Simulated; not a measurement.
# How fast states decay through NaYTeS

A new crystal, NaYTeS: structure, gap and complex bands. It is built by putting Te for part of the S in the NaYS2 structure of space group R-3m, with the volume rescaled by atomic radii. The parent structure comes from the Materials Project.

Method: PBEsol DFT, plane waves, PAW files, in the first sound run; inputs show where later runs differ.

Report form: the programs' logs are mostly left out.

The structure was built from a prototype and need not be the compound's stable phase.

### Step 1. Set-up

Symmetry: R3m, No. 160, trigonal system. The conventional cell has a = 4.098 Å, b = 4.098 Å, c = 20.413 Å, α = 90.00°, β = 90.00°, γ = 120.00°. Nearest to Na lie 3 S at 3.00 Å and 3 Te at 3.00 Å. Nearest to Y lie 3 S at 2.83 Å and 3 Te at 2.83 Å. Te has 3 Y at 2.83 Å and 3 Na at 3.00 Å nearest. Nearest to S lie 3 Y at 2.83 Å and 3 Na at 3.00 Å. It derives from NaYS2. Te for part of the S in the NaYS2 structure of space group R-3m. Farther neighbours and most contacts between anions are not listed.

### Step 2. Relaxing the new crystal

The substituted atoms don't fit the parent's cell, so cell and atoms relax together. A small smearing keeps the run stable in case the gap closes on the way.

input.yaml

```yaml
crystal:
  lattice:
    - [2.0490725996, 1.183032617, 6.8044626639]
    - [-2.0490725996, 1.183032617, 6.8044626639]
    - [0.0, -2.3660652339, 6.8044626639]
  atoms:
    - { symbol: Na, position: [0.0, 0.0, 0.0] }
    - { symbol: "Y", position: [0.5, 0.5, 0.5] }
    - { symbol: Te, position: [0.24291587, 0.24291587, 0.24291587] }
    - { symbol: S, position: [0.75708413, 0.75708413, 0.75708413] }
kpoints:
  mp_grid: { grid: [6, 6, 6] }
scf:
  occupations: { method: gaussian, width: 0.03 }
hamiltonian:
  xc: pbesol
output:
  forces: true
  stress: true
relax:
  f_tol: 0.02
  max_steps: 60
  cell: {}
```

Launch:

```console
$ dft run input.yaml --threads 2 --pin off --max-ram 4096MiB --backend cpu --events-out ev --progress --plain --runs-dir out
```

Wall time 17 s (2 threads of Arm Neoverse V2, shared host); peak memory 0.4 GiB; 33 s of CPU time.

The steps of the relaxation:

```csv
step,energy less that of the first step (eV),largest force component (eV/Å),pressure (GPa),volume (Å³)
1,0.0000,2.9864,4.74,98.97
2,-0.4517,0.3180,0.66,101.98
3,-0.4779,0.0954,0.31,103.59
4,-0.4842,0.0365,-0.05,104.57
5,-0.4844,0.0058,-0.02,104.55
6*,-0.4848,0.0058,-0.02,104.55
```

Relaxation steps marked * repeat the geometry before them on a plane-wave basis chosen anew for their cell, so energy and pressure can jump there.

Forces are held to the 6 operations that the run works with; a distortion that breaks them can't arise in this run.

```csv
"conventional cell, symmetrised",before,after,change
a (Å),4.098,4.132,+0.8 %
b (Å),4.098,4.132,+0.8 %
c (Å),20.413,21.215,+3.9 %
volume (Å³/atom),24.74,26.14,+5.6 %
```

The atoms that moved most (Å, as changes of fractional coordinates times the final cell):

```csv
atom,dx,dy,dz,length
Y2,0.000,0.000,-0.217,0.217
Na1,0.000,0.000,0.160,0.160
Te3,0.000,0.000,0.031,0.031
S4,0.000,0.000,0.027,0.027
```

The relaxed structure:

```
Na Y Te S
1.0
     2.06588    1.19274    7.07152
    -2.06588    1.19274    7.07152
     0.00000   -2.38548    7.07152
Na Y Te S
1 1 1 1
Cartesian
  0.0000 0.0000 0.1599
  0.0000 0.0000 10.3898
  0.0000 0.0000 5.1843
  0.0000 0.0000 16.0879
```

Numbers from this step:

```
free energy  : -13063.6466 eV
Fermi energy : 7.809 eV
pressure     : -0.02178 GPa
```

The largest force component on a free atom ends at 0.0058 eV/Å.

### Step 3. Band edges

The energy window and the wavevectors of the next steps follow from the band edges, so these are searched first, off the mesh as well.

input.yaml

```yaml
crystal:
  lattice:
    - [2.0658833066, 1.1927382832, 7.0715163984]
    - [-2.0658833066, 1.1927382832, 7.0715163984]
    - [0.0, -2.3854765663, 7.0715163984]
  atoms:
    - { symbol: Na, position: [0.0075355631, 0.0075355631, 0.0075355631] }
    - { symbol: "Y", position: [0.4897503953, 0.4897503953, 0.4897503953] }
    - { symbol: Te, position: [0.2443724955, 0.2443724955, 0.2443724955] }
    - { symbol: S, position: [0.7583415461, 0.7583415461, 0.7583415461] }
kpoints:
  mp_grid: { grid: [6, 6, 6] }
  band_path: { path: [VBM, CBM], npoints: 30 }
scf:
  occupations: { method: fixed }
hamiltonian:
  xc: pbesol
output:
  eigenvalues: true
  write_potential: true
  write_density: true
  volumetric_format: npy
```

Wall time 13 s (2 threads); peak memory 0.37 GiB; 25 s of CPU time.

Numbers from this step:

- Fermi energy: 7.297 eV
- gap on the k-mesh: 1.023 eV
- gap on path: 1.023 eV, by band count; negative where bands overlap
- direct gap on path: 2.013 eV
- edge places on path: 0, 0.9266 1/A along the path

Electronic bands along the path, in eV, zero at the Fermi level (highest filled level under fixed occupations); v1 is the highest filled band, c1 the lowest empty one:

```csv
point,v4,v3,v2,v1,c1,c2,c3,c4
VBM,-2.70,-0.96,0.00,0.00,2.13,2.13,2.26,2.68
halfway,-2.65,-2.20,-1.11,-0.63,1.69,2.73,2.97,3.93
CBM,-2.65,-2.21,-1.58,-0.99,1.02,3.37,3.54,3.70
```

The searched edges give 1.02 eV, as on the mesh.

### Step 4. Complex bands, plane (101), k-mesh 6×6×6

This step: PBEsol DFT, plane waves, PAW files; complex bands by layer matching along the plane's normal.

The same crystal is laid in a cell whose first two vectors span the (101) plane (indices of the standard conventional cell, whose axes can be ordered otherwise than in the bulk input). At fixed energy and wavevector in the plane the solver finds all kz, real and complex. A few wavevectors are listed, (0, 0) and (-0.5, 0) in units of the plane's reciprocal vectors; the slowest state needn't be among them.

input.yaml

```yaml
crystal:
  lattice:
    - [7.463031731, 0.0, 0.0]
    - [1.143737288, 3.970309857, 0.0]
    - [1.143737288, 1.82041527, 3.528377617]
  atoms:
    - { symbol: Na, position: [0.0226066893, 0.9924644369, 0.9924644369] }
    - { symbol: "Y", position: [0.4692511859, 0.5102496047, 0.5102496047] }
    - { symbol: Te, position: [0.7331174865, 0.7556275045, 0.7556275045] }
    - { symbol: S, position: [0.2750246383, 0.2416584539, 0.2416584539] }
kpoints:
  mp_grid: { grid: [6, 6, 6] }
scf:
  occupations: { method: fixed }
hamiltonian:
  xc: pbesol
output:
  eigenvalues: true
  transmission:
    leads: [[0, 0]]
    kpoints: [[0.0, 0.0], [-0.5, 0.0]]
    e_range: [-1.0, 2.02]
    de: 0.06
```

Wall time 39 s (2 threads); peak memory 0.8 GiB.

This step gave:

| Item | Value |
| --- | --- |
| level to which the leads are filled | 0.5114 eV from the Fermi level |
| decay constant at the filling level, zone centre | 0.1341 Å⁻¹ |
| decay constant at the filling level, slowest listed point | 0.1341 Å⁻¹ |

K parallel (0, 0); values up to 1.5 1/Å, a degenerate pair printed once or twice; energies at which all values exceed this have no row. The Im kz of the slowest decaying states by energy, zero at the highest filled level on the SCF mesh:

```csv
energy (eV),decay 1 (Å⁻¹),decay 2 (Å⁻¹),decay 3 (Å⁻¹),decay 4 (Å⁻¹)
-1.000,0.158,0.248,0.382,0.704
-0.820,0.158,0.393,0.726,0.730
-0.580,0.237,0.405,0.692,0.745
-0.400,0.277,0.412,0.665,0.750
-0.220,0.306,0.417,0.637,0.750
0.020,0.0302,0.0559,0.335,0.422
0.200,0.0914,0.164,0.351,0.424
0.380,0.121,0.209,0.363,0.425
0.620,0.145,0.241,0.374,0.425
0.800,0.157,0.252,0.378,0.424
0.980,0.164,0.256,0.379,0.421
1.220,0.170,0.251,0.374,0.403
1.400,0.170,0.203,0.238,0.366
1.580,0.167,0.219,0.336,0.353
1.820,0.157,0.176,0.279,0.325
2.000,0.119,0.153,0.212,0.297
```

K parallel (0, 0). The Re kz of states that move upwards by energy, zero at the highest filled level on the SCF mesh:

```csv
energy (eV),channel 1 (Å⁻¹),channel 2 (Å⁻¹)
-1.00,-0.388,-0.171
-0.88,-0.703,-0.325
-0.70,-0.497,-0.234
-0.58,-0.412,-0.197
-0.40,-0.306,-0.152
-0.28,-0.240,-0.122
-0.16,-0.171,-0.0894
0.02,-,-
0.14,-,-
0.26,-,-
0.44,-,-
0.56,-,-
0.74,-,-
0.86,-,-
0.98,-,-
1.16,-,-
1.28,-,-
1.40,-,-
1.58,-0.585,-
1.70,-0.471,-
1.88,-0.331,-
2.00,-0.228,-
```

K parallel (-0.5, 0); values up to 1.5 1/Å, a degenerate pair printed once or twice; energies at which all values exceed this have no row. The Im kz of the slowest decaying states by energy, zero at the highest filled level on the SCF mesh:

```csv
energy (eV),decay 1 (Å⁻¹),decay 2 (Å⁻¹),decay 3 (Å⁻¹),decay 4 (Å⁻¹)
-1.00,0.0813,0.259,0.355,0.693
-0.88,0.286,0.364,0.703,0.703
-0.76,0.307,0.371,0.688,0.709
-0.64,0.326,0.376,0.673,0.713
-0.52,0.343,0.380,0.657,0.715
-0.40,0.357,0.382,0.640,0.716
-0.28,0.371,0.382,0.623,0.715
-0.16,0.380,0.384,0.604,0.713
-0.04,0.0478,0.0917,0.378,0.396
0.02,0.0705,0.134,0.375,0.402
0.08,0.0867,0.163,0.373,0.408
0.20,0.110,0.202,0.366,0.419
0.32,0.128,0.229,0.356,0.426
0.44,0.141,0.248,0.343,0.429
0.56,0.151,0.262,0.325,0.429
0.68,0.160,0.271,0.298,0.427
0.80,0.166,0.257,0.276,0.426
0.92,0.171,0.186,0.278,0.428
1.04,0.174,0.278,0.435,0.444
1.16,0.175,0.274,0.431,0.446
1.28,0.175,0.268,0.417,0.458
1.40,0.174,0.258,0.402,0.467
1.52,0.171,0.246,0.386,0.471
1.64,0.165,0.229,0.369,0.449
1.76,0.158,0.208,0.351,0.428
1.88,0.147,0.179,0.333,0.409
2.00,0.130,0.139,0.315,0.391
```

K parallel (-0.5, 0). Re kz of states that move upwards against energy, zero at the highest filled level on the SCF mesh:

```csv
energy (eV),channel 1 (Å⁻¹),channel 2 (Å⁻¹)
-1.00,-0.188,-
-0.88,-0.548,-0.161
-0.82,-0.485,-0.148
-0.70,-0.387,-0.123
-0.58,-0.307,-0.0979
-0.46,-0.235,-0.0714
-0.40,-0.201,-0.0573
-0.28,-0.129,-0.0263
-0.16,-0.0434,0.0143
-0.04,-,-
0.02,-,-
0.14,-,-
0.26,-,-
0.32,-,-
0.44,-,-
0.56,-,-
0.68,-,-
0.74,-,-
0.86,-,-
0.98,-,-
1.04,-0.737,-
1.16,-0.587,-
1.28,-0.499,-
1.40,-0.431,-
1.46,-0.400,-
1.58,-0.343,-
1.70,-0.287,-
1.82,-0.229,-
1.88,-0.198,-
2.00,-0.128,-
```

At the listed wavevectors the last open channel is at -0.04 eV and the next at +1.04 eV on the grid. At +0.50 eV, the grid energy nearest the filling level (the middle of the gap on the SCF mesh), the slowest state at the listed wavevectors decays with κ = 0.134 Å⁻¹, its amplitude falling by e over 7.5 Å. Through 1 nm of this crystal that state's transmission falls by exp(−2 × 0.134 Å⁻¹ × 10 Å) = 0.068.

### Step 5. Decay over the two-dimensional zone

The listed points could miss the slowest state, so one energy near mid-gap is solved on a mesh of 4×8.

input.yaml: that of step 4 with these lines changed.

```diff
@@ -18,6 +18,2 @@
   eigenvalues: true
-  transmission:
-    leads: [[0, 0]]
-    kpoints: [[0.0, 0.0], [-0.5, 0.0]]
-    e_range: [-1.0, 2.02]
-    de: 0.06
+  transmission: { leads: [[0, 0]], kmesh: [4, 8], e_range: [0.51, 0.52], de: 0.05 }
```

Run time: 33 s. Hardware: 2 threads; peak memory 0.81 GiB; 66 s of CPU time.

Numbers from this step:

* least decay constant on the mesh: 0.1351 Å⁻¹

Slowest decay constant (1/Å; 0 where a channel is open) over k1 and k2. At 0.5100 eV from the Fermi level.

Values, 8 rows by 4 columns:
```
0.190 0.187 0.204 0.216
0.220 0.220 0.224 0.224
0.210 0.205 0.199 0.200
0.147 0.144 0.135 0.144
0.210 0.200 0.199 0.205
0.220 0.224 0.224 0.220
0.190 0.216 0.204 0.187
0.174 0.202 0.174 0.202
```
Columns: k1 (b1) from -0.5 to 0.25; rows upwards: k2 (b2) from -0.5 to 0.375.

The least value on the mesh is 0.135 Å⁻¹ at +0.51 eV. At that energy the listed points give about 0.135 Å⁻¹ by interpolation, so the mesh holds no clearly slower state.

### Step 6. Decaying states in the gap, plane (001), k-mesh 8×8×8

The same for the (001) plane, at (0, 0), (0, -0.5) and (0.5, 0), to see how the decay depends on direction.

input.yaml

```yaml
crystal:
  lattice:
    - [4.131766613, 0.0, 0.0]
    - [2.065883307, 3.57821485, 0.0]
    - [2.065883307, -1.192738283, 7.071516398]
  atoms:
    - { symbol: Na, position: [0.0150711262, 0.9924644369, 0.9773933107] }
    - { symbol: "Y", position: [0.9795007906, 0.5102496047, 0.5307488141] }
    - { symbol: Te, position: [0.488744991, 0.7556275045, 0.2668825135] }
    - { symbol: S, position: [0.5166830922, 0.2416584539, 0.7249753617] }
kpoints:
  mp_grid: { grid: [8, 8, 8] }
scf:
  occupations: { method: fixed }
hamiltonian:
  xc: pbesol
output:
  eigenvalues: true
  transmission:
    leads: [[0, 0]]
    kpoints: [[0.0, 0.0], [0.0, -0.5], [0.5, 0.0]]
    e_range: [-1.0, 2.02]
    de: 0.06
```

Wall time 23 s (2 threads); peak memory 0.44 GiB.

This step gave:

```yaml
free_energy: -13063.6519 eV
fermi_energy: 7.294 eV
gap_on_the_k_mesh: 1.027 eV
level_to_which_the_leads_are_filled: 0.5136 eV from the Fermi level
decay_constant_at_the_filling_level_zone_centre: 0.2015 Å⁻¹
decay_constant_at_the_filling_level_slowest_listed_point: 0.2015 Å⁻¹
```

K parallel (0, 0); values up to 1.5 1/Å, a degenerate pair printed once or twice; energies at which all values exceed this have no row. Im kz of the slowest decaying states against energy, zero at the highest filled level on the SCF mesh:

```csv
energy (eV),decay 1 (Å⁻¹),decay 2 (Å⁻¹),decay 3 (Å⁻¹),decay 4 (Å⁻¹)
-1.00,0.547,0.898,1.16,1.20
-0.88,0.0635,0.529,0.886,1.14
-0.76,0.0997,0.507,0.874,1.13
-0.64,0.124,0.480,0.861,1.11
-0.52,0.142,0.446,0.848,1.10
-0.40,0.156,0.403,0.834,1.08
-0.28,0.167,0.341,0.821,1.06
-0.16,0.177,0.232,0.807,1.05
-0.04,0.184,0.792,1.03,1.12
0.02,0.128,0.187,0.785,1.02
0.08,0.190,0.235,0.777,1.01
0.20,0.195,0.328,0.762,0.992
0.32,0.198,0.379,0.746,0.974
0.44,0.201,0.413,0.730,0.955
0.56,0.202,0.437,0.713,0.936
0.68,0.202,0.454,0.696,0.916
0.80,0.201,0.466,0.677,0.896
0.92,0.199,0.475,0.658,0.875
1.04,0.196,0.480,0.638,0.854
1.16,0.192,0.483,0.617,0.832
1.28,0.187,0.482,0.594,0.808
1.40,0.180,0.478,0.570,0.784
1.52,0.172,0.471,0.544,0.758
1.64,0.162,0.459,0.516,0.729
1.76,0.150,0.441,0.485,0.698
1.88,0.135,0.412,0.450,0.661
2.00,0.116,0.358,0.409,0.616
```

K parallel (0, -0.5); values up to 1.5 1/Å, a degenerate pair printed once or twice; energies at which all values exceed this have no row. The Im kz of the slowest decaying states by energy, zero at the highest filled level on the SCF mesh:

```csv
energy (eV),decay 1 (Å⁻¹),decay 2 (Å⁻¹),decay 3 (Å⁻¹),decay 4 (Å⁻¹)
-1.000,0.107,0.269,0.365,0.782
-0.820,0.286,0.305,0.381,0.766
-0.580,0.298,0.397,0.449,0.745
-0.400,0.301,0.406,0.502,0.728
-0.220,0.300,0.412,0.539,0.711
0.020,0.292,0.417,0.573,0.687
0.200,0.281,0.419,0.591,0.668
0.380,0.263,0.418,0.605,0.649
0.620,0.227,0.416,0.618,0.623
0.800,0.181,0.412,0.603,0.625
0.980,0.0887,0.406,0.583,0.628
1.220,0.396,0.557,0.630,1.26
1.400,0.387,0.537,0.629,1.24
1.580,0.148,0.376,0.518,0.627
1.820,0.234,0.359,0.492,0.620
2.000,0.272,0.343,0.473,0.613
```

K parallel (0.5, 0); values up to 1.5 1/Å, a degenerate pair printed once or twice; energies at which all values exceed this have no row. Table of Im kz of the slowest decaying states by energy, zero at the highest filled level on the SCF mesh:

```csv
energy (eV),decay 1 (Å⁻¹),decay 2 (Å⁻¹),decay 3 (Å⁻¹),decay 4 (Å⁻¹)
-1.00,0.107,0.269,0.365,0.782
-0.88,0.220,0.281,0.376,0.772
-0.76,0.290,0.357,0.386,0.761
-0.64,0.296,0.394,0.425,0.750
-0.52,0.299,0.400,0.469,0.739
-0.40,0.301,0.406,0.502,0.728
-0.28,0.301,0.410,0.528,0.716
-0.16,0.299,0.414,0.549,0.705
-0.04,0.295,0.416,0.566,0.693
0.02,0.292,0.417,0.573,0.687
0.08,0.289,0.418,0.580,0.680
0.20,0.281,0.419,0.591,0.668
0.32,0.270,0.419,0.601,0.655
0.44,0.256,0.418,0.609,0.643
0.56,0.238,0.417,0.615,0.630
0.68,0.214,0.414,0.617,0.621
0.80,0.181,0.412,0.603,0.625
0.92,0.130,0.408,0.590,0.627
1.04,0.404,0.577,0.629,1.28
1.16,0.399,0.564,0.630,1.27
1.28,0.393,0.550,0.630,1.26
1.40,0.387,0.537,0.629,1.24
1.52,0.108,0.380,0.524,0.628
1.64,0.176,0.372,0.511,0.625
1.76,0.218,0.363,0.499,0.622
1.88,0.248,0.354,0.486,0.618
2.00,0.272,0.343,0.473,0.613
```

At the listed wavevectors the last open channel is at -0.04 eV and the next at +1.04 eV on the grid. At +0.50 eV, the grid energy nearest the filling level (the middle of the gap on the SCF mesh), the slowest state at the listed wavevectors decays with κ = 0.202 Å⁻¹, its amplitude falling by e over 5.0 Å; the first such run, plane (101), gave 0.134 Å⁻¹.

### Step 7. Band edges at another level

This step: LDA DFT, plane waves, PAW files.

The edges again with LDA, at the same atoms.

input.yaml

```yaml
crystal:
  lattice:
    - [2.0658833066, 1.1927382832, 7.0715163984]
    - [-2.0658833066, 1.1927382832, 7.0715163984]
    - [0.0, -2.3854765663, 7.0715163984]
  atoms:
    - { symbol: Na, position: [0.0075355631, 0.0075355631, 0.0075355631] }
    - { symbol: "Y", position: [0.4897503953, 0.4897503953, 0.4897503953] }
    - { symbol: Te, position: [0.2443724955, 0.2443724955, 0.2443724955] }
    - { symbol: S, position: [0.7583415461, 0.7583415461, 0.7583415461] }
kpoints:
  mp_grid: { grid: [6, 6, 6] }
  band_path: { path: [VBM, CBM], npoints: 30 }
scf:
  occupations: { method: fixed }
hamiltonian:
  xc: lda
output:
  eigenvalues: true
```

The job ended after 12 s (2 threads; peak memory 0.37 GiB).

Numbers from this step:

| Quantity | Value |
| --- | --- |
| free energy | -12915.2599 eV |
| Fermi energy | 7.135 eV |
| gap on the k-mesh | 0.9895 eV |
| gap on path | 0.9895 eV, by band count; negative where bands overlap |
| direct gap on path | 1.975 eV |

Electronic bands along the path, in eV, zero at the Fermi level (highest filled level under fixed occupations); v1 is the highest filled band, c1 the lowest empty one:

```csv
point,v4,v3,v2,v1,c1,c2,c3,c4
VBM,-2.69,-0.95,0.00,0.00,2.07,2.07,2.19,2.60
halfway,-2.64,-2.20,-1.10,-0.63,1.65,2.67,2.91,3.87
CBM,-2.64,-2.20,-1.57,-0.99,0.99,3.30,3.46,3.63
```

The searched edges give 0.990 eV, as on the mesh.

Between step 3 and this run (LDA) the value for the gap on the k-mesh moves from 1.02 eV to 0.990 eV.

(Continued in part 2 of 2.)

[Logs are printed without paths, hosts, clocks, repeated set-up lines and the standing remarks that a program may print on its own settings, such as how far it seeks lower states.]

[Hosts, paths, dates, database ids (printed as entryN), source tags and the programs' standing remarks are cut or masked in the printed files.]

[New means built here by substitution; the compound itself may be known and measured.]
